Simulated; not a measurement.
# Moving the knobs of a GW run on WSO (2H monolayer (Janus))

A base run on WSO (2H monolayer (Janus)), then changed inputs.

Method: G0W0 on PBE, plane waves, PAW; PAW set soft_1.

In doubt: GW ran without a cut-off Coulomb interaction for the vacuum (step 4), so the values of those runs are not to be relied on.

## 1. Set-up

The cell holds 3 atoms: 1 W, 1 O and 1 S. Cell: a = 3.005 Å, b = 3.005 Å, c = 28.800 Å, α = 90.0°, β = 90.0°, γ = 120.0°. Vacuum lies along c.

The structure was relaxed with PBE. The runs that relaxed it are not among those shown. Spin-orbit coupling is left out unless a step names it. The Coulomb interaction is cut off across the vacuum.

## 2. The base run: 3×3×1 mesh, 202 empty bands, screening to 54 eV, PAW set soft_1 files

G0W0 replaces the xc potential by the self-energy, built once from these orbitals. Only a window of levels is corrected, while the sums run over the empty bands that the input names. This step takes PAW set soft_1 files.

The input, input.yaml:

```yaml
crystal:
  lattice:
    - [3.0054232082, 0.0, 0.0]
    - [-1.5027116041, 2.6027728474, 0.0]
    - [0.0, 0.0, 28.8]
  atoms:
    - { symbol: W, position: [0.3333333333, 0.6666666667, 0.5081420806] }
    - { symbol: O, position: [0.6666666667, 0.3333333333, 0.5486219072] }
    - { symbol: S, position: [0.6666666667, 0.3333333333, 0.4513780928] }
  periodic: [true, true, false]
kpoints:
  mp_grid: { grid: [3, 3, 1] }
hamiltonian:
  xc: pbe
  pseudopotentials: { kind: paw, paw: { folder: soft_1 } }
scf:
  occupations: { method: fixed }
gw:
  n_empty_bands: 202
  ecut_chi: 54.0
  qp_bands: [v2, c2]
  qp_kpoints: band_edges
  screening: { model: contour_deformation }
```

Command:

```sh
dft run input.yaml --threads 4 --pin off --max-ram 17510MiB --backend cpu --events-out ev --progress --plain --runs-dir out
```

Numbers of over 12 decimals in the logs are rounded to 6 here.

The log of the run:

```text
Engine: dft, x86_64-unknown-linux-gnu
Pseudopotentials: kind: paw
Pseudopotential: W, paw, valence charge 14, recommended cutoff 420 eV (normal), soft_1/W.paw
Pseudopotential: O, paw, valence charge 6, recommended cutoff 420 eV (normal), soft_1/O.paw
Pseudopotential: S, paw, valence charge 6, recommended cutoff 420 eV (normal), soft_1/S.paw
Functional definition: PBE
  parameter kappa = 0.804
  parameter beta = 0.066725
  exchange = pbe_x(kappa = kappa, mu = beta*pi^2/3)
  correlation = pbe_c(beta = beta)
Crystal: 3 atoms, lattice volume = 225.286 Å³
Basis set: ecut = 420 eV, 4249 PW (Γ)
Bands: 17, of which v1, the nominal top of the filled ones, is band 13 counted from 1 (12 counted from 0)
Symmetry: 6 space group operations
Space group: P3m1 (ITA 156), of the structure as read, at distance tolerance 6.1e-5 Å
k-points: 3 of 9 (time reversal used)
Non-local potential: W, projectors of the file, l = 0: 3, l = 1: 2, l = 2: 2, l = 3: 1
Non-local potential: O, projectors of the file, l = 0: 2, l = 1: 2, l = 2: 1
Non-local potential: S, projectors of the file, l = 0: 2, l = 1: 2, l = 2: 1
PAW form: soft (Blöchl's): semilocal exchange-correlation on the pseudo side does not see the compensation charge
PAW one-centre angular grid: W, 590 points (default); XC on 64 Gauss nodes
PAW one-centre angular grid: O, 110 points (default); XC on 64 Gauss nodes
PAW one-centre angular grid: S, 110 points (default); XC on 64 Gauss nodes
Initial density: superposition of atomic densities (neutral atoms: chi_scale 0, normalization atom)
Initial wavefunctions: pseudopotential atomic-orbital guess
Functional: x = pbe(κ = 0.804, μ = 0.219515), c = pbe(β = 0.066725)
SCF iter   1: F=—  HF=-11858.309183 eV  |F-HF|=—  |Δ(HF+E_count)|=         —  Δρ=5.12e-2  dr2=7.09e0  ethr=3.10e-3  ⟨swp⟩=8.3  Hψ=365  notcnv=0  defer=6
preconditioner: auto → none  [insulator: Δε(μ)=2.255 eV  Ē_g=11.086 eV  n_scr=16 (ndim 8)  ℏωp=10.5 eV  f_vac=0.775  ε∞_Penn≈1.9]
SCF iter   2: F=—  HF=-11860.409349 eV  |F-HF|=—  |Δ(HF+E_count)|=    2.10e0  Δρ=9.32e-2  dr2=5.13e1  ethr=3.10e-3  ⟨swp⟩=7.0  Hψ=212  notcnv=0  defer=7  recentre
SCF iter   3: F=—  HF=-11857.520496 eV  |F-HF|=—  |Δ(HF+E_count)|=    2.89e0  Δρ=2.98e-2  dr2=5.77e0  ethr=3.10e-3  ⟨swp⟩=6.0  Hψ=215  notcnv=0  defer=6
SCF iter   4: F=—  HF=-11856.817915 eV  |F-HF|=—  |Δ(HF+E_count)|=   7.03e-1  Δρ=1.34e-2  dr2=4.98e-1  ethr=3.10e-3  ⟨swp⟩=5.0  Hψ=135  notcnv=0  defer=6
SCF iter   5: F=—  HF=-11856.744318 eV  |F-HF|=—  |Δ(HF+E_count)|=   7.36e-2  Δρ=7.57e-3  dr2=4.58e-2  ethr=1.92e-3  ⟨swp⟩=3.7  Hψ=112  notcnv=0  defer=6
SCF iter   6: F=—  HF=-11856.740247 eV  |F-HF|=—  |Δ(HF+E_count)|=   4.07e-3  Δρ=1.30e-3  dr2=1.91e-2  ethr=1.76e-4  ⟨swp⟩=4.3  Hψ=140  notcnv=0  defer=6
[...]
SCF iter  13: F=—  HF=-11856.737408 eV  |F-HF|=—  |Δ(HF+E_count)|=   3.23e-8  Δρ=6.48e-6  dr2=2.61e-7  ethr=1.97e-9  ⟨swp⟩=2.7  Hψ=70  notcnv=0  defer=5
SCF iter  14: F=-11856.737408 eV  HF=-11856.737408 eV  |F-HF|=2.62e-8  |Δ(HF+E_count)|=   3.97e-8  Δρ=2.44e-6  dr2=2.95e-8  ethr=3.85e-10  ⟨swp⟩=10.3  Hψ=358  notcnv=0
SCF 1 converged in 14 iterations: F = -11856.737408 eV  dr2 = 2.95e-8
[...]
NSCF: frozen V_eff on 3 k-points
G₀W₀ screening: q 1/3
[... further progress lines ...]
NSCF: frozen V_eff on 1 k-points
SCF converged after 14 iterations
Free energy (F): -11856.737408 eV
Harris-Foulkes:  -11856.737408 eV  (|F-HF|=2.62e-8)
Internal energy: -11856.737408 eV  (E = F + TS)
E sigma→0 (E₀):  -11856.737408 eV
Fermi energy:    -5.641803 eV
--- Per-component energies (eV) ---
  E_band       = -656.606099
  E_kinetic    = 694.782651
  E_local      = -47820.177863  (includes V_loc(G=0)·N_el)
  E_nonlocal   = 61.312587
  E_hartree    = 23513.109861
  E_xc         = -427.811516
  E_vxc        = -404.951725  (∫ρ·V_xc dr)
  E_paw        = -9348.064509  (= ΣΔE_a)
  E_vpaw       = -213.796091  (= ΣTr[D̂ρ^β])
  E_aug_tail   = 0.000891  (compensation charges beyond the density's cutoff)
  E_ewald      = 21470.110490
  E_smearing   = -0.000000  (= −TS)
  E_closure    = 0.000000  (closes the sum)
  Σ components = -11856.737408   (vs F -11856.737408, Δ=0.00e0)
--- Band table (eV) ---
  k-point 0: bands = [... 9 lower, -9.1563, -7.8752, -7.8752, -5.6418, -3.2974, -3.2974, -2.7950, -2.7950]
  k-point 1: bands = [... 9 lower, -10.6229, -8.6565, -8.1782, -7.1709, -3.5461, -3.0991, -2.3113, -1.3004]
  k-point 2: bands = [... 9 lower, -10.6789, -9.8822, -8.8722, -6.5527, -4.0777, -2.5224, -1.6134, -0.8962]
--- G₀W₀: contour deformation, 7 samples at zero and on the imaginary axis and 1 off it, 9 q-points, 202 empty bands' worth ---
  eigenvalues of the whole cell's RPA ε∞ on this k-mesh (on a slab, of 1 + 4πα/V) = 1.1456, 3.5951, 3.5951; static W/v taken at q = 0 is 0.476021
  gw.qp_kpoints: band_edges: 3 of 3 stored k-points solved, in 1 pass; an edge of the gap read off the rows below is read off those points alone
    ik  band        ε_KS         Σx   Σc(E_QP)       V_xc       Z   E_QP_lin       E_QP  E_QP is
     0    12     -7.8752   -21.1963     2.3443   -18.8764  0.7195    -7.8508    -7.8507  root
     0    13     -5.6418   -21.1715     1.9320   -19.3200  0.7270    -5.5613    -5.5611  root
     0    14     -3.2974   -16.3787    -3.9239   -21.2538  0.7257    -2.3143    -2.3461  root
     0    15     -3.2974   -16.3787    -3.9239   -21.2538  0.7257    -2.3143    -2.3461  root
     1    12     -8.1782   -20.7147     2.6972   -17.9496  0.7200    -8.2463    -8.2461  root
     1    13     -7.1709   -21.0217     2.2984   -18.6980  0.7191    -7.1962    -7.1962  root
     1    14     -3.5461   -13.9994    -3.9449   -18.6887  0.7315    -2.7822    -2.8015  root
     1    15     -3.0991   -16.0753    -4.2018   -21.1642  0.7238    -2.1816    -2.2121  root
     2    12     -8.8722   -22.6438     3.9513   -18.5643  0.6945    -9.0009    -9.0004  root
     2    13     -6.5527   -20.4236     1.6083   -18.8458  0.7315    -6.5222    -6.5222  root
     2    14     -4.0777   -15.7536    -4.0596   -20.6230  0.7263    -3.2447    -3.2678  root
     2    15     -2.5224   -13.6526    -4.2111   -18.6830  0.7258    -1.6770    -1.7031  root
```

It took 5.2 s on 4 threads of Intel Xeon 6975P-C (Granite Rapids), shared host; peak memory 1.2 GiB; 18 s of CPU time.

This step gave:

* bands summed: 215
* plane waves in the screening matrix: 197
* q-points in the mesh: 9
* G0W0 gap on the mesh: 2.293 eV
* k of the valence top: 0, 0, 0
* k of the conduction bottom: 0.3333, 0.3333, 0
* starting gap on the mesh: 1.564 eV
* Z at the valence top: 0.7270
* Z at the conduction bottom: 0.7263
* least direct G0W0 gap on the computed points: 3.215 eV

The gap on the mesh goes from 1.56 eV to 2.29 eV, a correction of +0.73 eV. Between the two edge states, bare exchange in place of the xc potential would open the gap by 6.72 eV, and correlation takes back 5.99 eV.

## 3. Variant: taller cell

The cell differs from the one that the last finished run ended in (c 28.800 → 40.800 Å).

input.yaml, the sections that differ from step 2:

```yaml
crystal:
  lattice:
    - [3.0054232082, 0.0, 0.0]
    - [-1.5027116041, 2.6027728474, 0.0]
    - [0.0, 0.0, 40.8]
  atoms:
    - { symbol: W, position: [0.3333333333, 0.6666666667, 0.505747351] }
    - { symbol: O, position: [0.6666666667, 0.3333333333, 0.5343213462] }
    - { symbol: S, position: [0.6666666667, 0.3333333333, 0.4656786538] }
  periodic: [true, true, false]
gw:
  n_empty_bands: 287
  ecut_chi: 54.0
  qp_bands: [v2, c2]
  qp_kpoints: band_edges
  screening: { model: contour_deformation }
# kpoints, hamiltonian, scf: as in step 2
```

The log of the run:

```text
[...]
Crystal: 3 atoms, lattice volume = 319.155 Å³
Basis set: ecut = 420 eV, 6053 PW (Γ)
Bands: 17, of which v1, the nominal top of the filled ones, is band 13 counted from 1 (12 counted from 0)
Symmetry: 6 space group operations
[...]
k-points: 3 of 9 (time reversal used)
[...]
SCF iter   1: F=—  HF=-11858.309637 eV  |F-HF|=—  |Δ(HF+E_count)|=         —  Δρ=4.30e-2  dr2=7.09e0  ethr=3.10e-3  ⟨swp⟩=8.3  Hψ=362  notcnv=0  defer=6
[...]
SCF iter  11: F=-11856.737274 eV  HF=-11856.737274 eV  |F-HF|=1.11e-8  |Δ(HF+E_count)|=   2.93e-8  Δρ=1.49e-6  dr2=1.28e-8  ethr=3.85e-10  ⟨swp⟩=11.7  Hψ=269  notcnv=0
SCF 1 converged in 11 iterations: F = -11856.737274 eV  dr2 = 1.28e-8
[...]
NSCF: frozen V_eff on 3 k-points
G₀W₀ screening: q 1/3
[... further progress lines ...]
[...]
SCF converged after 11 iterations
Free energy (F): -11856.737274 eV
[...]
Internal energy: -11856.737274 eV  (E = F + TS)
E sigma→0 (E₀):  -11856.737274 eV
Fermi energy:    -5.642010 eV
[...]
--- Band table (eV) ---
  k-point 0: bands = [... 9 lower, -9.1565, -7.8755, -7.8755, -5.6420, -3.2976, -3.2976, -2.7952, -2.7952]
  k-point 1: bands = [... 9 lower, -10.6230, -8.6567, -8.1785, -7.1710, -3.5462, -3.0993, -2.3115, -1.3006]
  k-point 2: bands = [... 9 lower, -10.6790, -9.8824, -8.8723, -6.5529, -4.0779, -2.5225, -1.6136, -0.8964]
[...]
0    12     -7.8755   -21.1963     2.3421   -18.8764  0.7194    -7.8533    -7.8532  root
     0    13     -5.6420   -21.1715     1.9303   -19.3201  0.7270    -5.5632    -5.5630  root
     0    14     -3.2976   -16.3787    -3.9274   -21.2538  0.7258    -2.3183    -2.3498  root
     0    15     -3.2976   -16.3787    -3.9274   -21.2538  0.7258    -2.3183    -2.3498  root
     1    12     -8.1785   -20.7147     2.6958   -17.9496  0.7200    -8.2480    -8.2479  root
     1    13     -7.1710   -21.0218     2.2959   -18.6981  0.7191    -7.1989    -7.1989  root
     1    14     -3.5462   -13.9994    -3.9475   -18.6888  0.7316    -2.7852    -2.8043  root
     1    15     -3.0993   -16.0753    -4.2054   -21.1642  0.7238    -2.1856    -2.2158  root
     2    12     -8.8723   -22.6440     3.9507   -18.5643  0.6946    -9.0018    -9.0012  root
     2    13     -6.5529   -20.4236     1.6046   -18.8458  0.7315    -6.5261    -6.5261  root
     2    14     -4.0779   -15.7537    -4.0614   -20.6231  0.7264    -3.2468    -3.2698  root
     2    15     -2.5225   -13.6526    -4.2159   -18.6830  0.7258    -1.6818    -1.7081  root
```

Run time: 12 s. Hardware: 4 threads; peak memory 1.9 GiB.

The G0W0 gap on the mesh is 2.293 eV.

Against the base:

```csv
setting,base,variant
empty bands,202,287
cell height (Å),28.8,40.8
```

```csv
quantity,variant,base
starting gap on the mesh,1.564,1.564
G0W0 gap on the mesh,2.293,2.293
least direct G0W0 gap on the computed points,3.213,3.215
Z at the valence top,0.727,0.727
Z at the conduction bottom,0.726,0.726
```

## 4. Variant: repeated sheets, Coulomb interaction not cut

The cell differs from the one that the last finished run ended in (c 40.800 → 10.800 Å).

input.yaml, the sections that differ from step 3:

```yaml
crystal:
  lattice:
    - [3.0054232082, 0.0, 0.0]
    - [-1.5027116041, 2.6027728474, 0.0]
    - [0.0, 0.0, 10.8]
  atoms:
    - { symbol: W, position: [0.3333333333, 0.6666666667, 0.521712215] }
    - { symbol: O, position: [0.6666666667, 0.3333333333, 0.6296584191] }
    - { symbol: S, position: [0.6666666667, 0.3333333333, 0.3703415809] }
  periodic: [true, true, true]
gw:
  n_empty_bands: 76
  ecut_chi: 54.0
  qp_bands: [v2, c2]
  qp_kpoints: band_edges
  screening: { model: contour_deformation }
# kpoints, hamiltonian, scf: as in step 3
```

The log of the run:

```text
[...]
Crystal: 3 atoms, lattice volume = 84.482 Å³
Basis set: ecut = 420 eV, 1621 PW (Γ)
Bands: 17, of which v1, the nominal top of the filled ones, is band 13 counted from 1 (12 counted from 0)
Symmetry: 6 space group operations
[...]
k-points: 3 of 9 (time reversal used)
[...]
SCF iter   1: F=—  HF=-11858.308481 eV  |F-HF|=—  |Δ(HF+E_count)|=         —  Δρ=8.37e-2  dr2=6.68e0  ethr=3.10e-3  ⟨swp⟩=5.7  Hψ=274  notcnv=0  defer=5
[...]
SCF iter  10: F=-11856.747081 eV  HF=-11856.747081 eV  |F-HF|=8.19e-10  |Δ(HF+E_count)|=  4.00e-11  Δρ=3.51e-6  dr2=7.66e-9  ethr=3.85e-10  ⟨swp⟩=8.0  Hψ=229  notcnv=0
SCF 1 converged in 10 iterations: F = -11856.747081 eV  dr2 = 7.66e-9
[...]
G₀W₀ screening: q 1/3
[... further progress lines ...]
[...]
SCF converged after 10 iterations
Free energy (F): -11856.747081 eV
[...]
Internal energy: -11856.747081 eV  (E = F + TS)
E sigma→0 (E₀):  -11856.747081 eV
Fermi energy:    3.586063 eV
[...]
--- Band table (eV) ---
  k-point 0: bands = [... 9 lower, 0.1019, 1.3737, 1.3737, 3.5861, 5.9384, 5.9384, 6.4622, 6.4622]
  k-point 1: bands = [... 9 lower, -1.4034, 0.6008, 1.0760, 2.0595, 5.7173, 6.1474, 6.9244, 7.9461]
  k-point 2: bands = [... 9 lower, -1.4455, -0.6526, 0.3721, 2.6921, 5.1630, 6.7399, 7.6281, 8.3586]
[...]
0    12      1.3737   -21.3767     2.5648   -18.8796  0.7259     1.4412     1.4414  root
     0    13      3.5861   -21.2711     2.1334   -19.2667  0.7324     3.7148     3.7151  root
     0    14      5.9384   -16.2742    -3.9978   -21.2561  0.7312     6.9536     6.9224  root
     0    15      5.9384   -16.2742    -3.9978   -21.2561  0.7312     6.9536     6.9224  root
     1    12      1.0760   -20.8568     2.8932   -17.9494  0.7281     1.0617     1.0617  root
     1    13      2.0595   -21.0843     2.4760   -18.6702  0.7261     2.1215     2.1215  root
     1    14      5.7173   -13.9226    -4.0434   -18.7690  0.7361     6.5416     6.5204  root
     1    15      6.1474   -16.0139    -4.2462   -21.1745  0.7292     7.0913     7.0617  root
     2    12      0.3721   -22.7364     4.1241   -18.4968  0.7023     0.2559     0.2566  root
     2    13      2.6921   -20.5486     1.8140   -18.8552  0.7370     2.8123     2.8126  root
     2    14      5.1630   -15.7043    -4.0843   -20.6137  0.7318     6.0104     5.9882  root
     2    15      6.7399   -13.5037    -4.3257   -18.7243  0.7304     7.6585     7.6348  root
```

Run time: 1.1 s. Hardware: 4 threads; peak memory 0.45 GiB; 3.1 s of CPU time.

Against the base:

```csv
setting,base,variant
empty bands,202,76
cell height (Å),28.8,10.8
Coulomb cut-off,across the vacuum,none
```

```csv
quantity,variant,base
starting gap on the mesh,1.577,1.564
G0W0 gap on the mesh,2.273,2.293
least direct G0W0 gap on the computed points,3.176,3.215
Z at the valence top,0.732,0.727
Z at the conduction bottom,0.732,0.726
```

## 5. Summary of results

- base: 2.29 eV, 5.2 s
- taller cell: 2.29 eV, 12 s
- repeated sheets, Coulomb interaction not cut: 2.27 eV, 1.1 s

In words: Taller cell: the gap moves by +0.00 eV and the time by a factor of 2.3. The variant differs from the base in empty bands and cell height together, so the change can't be laid to one of them. Repeated sheets, Coulomb interaction not cut: the gap moves by −0.02 eV and the time by a factor of 0.21; such settings are too crude to quote. The variant differs from the base in empty bands, cell height and Coulomb cut-off together, so the change can't be laid to one of them. All runs here use a coarse mesh and modest cutoffs; they test settings and are not final values. Mesh or cutoff lie under what a gap needs, so these runs test behaviour and cost; their gaps are not to be quoted. The mesh in the plane is coarse for a sheet; gap and any exciton binding can still move on denser ones. The many-body steps are scalar-relativistic: spin-orbit coupling is not in them.

[Paths, hosts, dates, memory and timing lines, banners, echoed tables and standing remarks are left out of the program output.]

[Logs are printed without paths, hosts, clocks, repeated set-up lines and the standing remarks that a program may print on its own settings, such as how far it seeks lower states.]

[Runs of the session that timed out or met a known fault of the program may be left out.]

[Cells called generated may have been cut or substituted from an entry of the Crystallography Open Database or the Materials Project.]

[Hosts, paths, dates, database ids (printed as entryN), source tags and the programs' standing remarks are cut or masked in the printed files.]
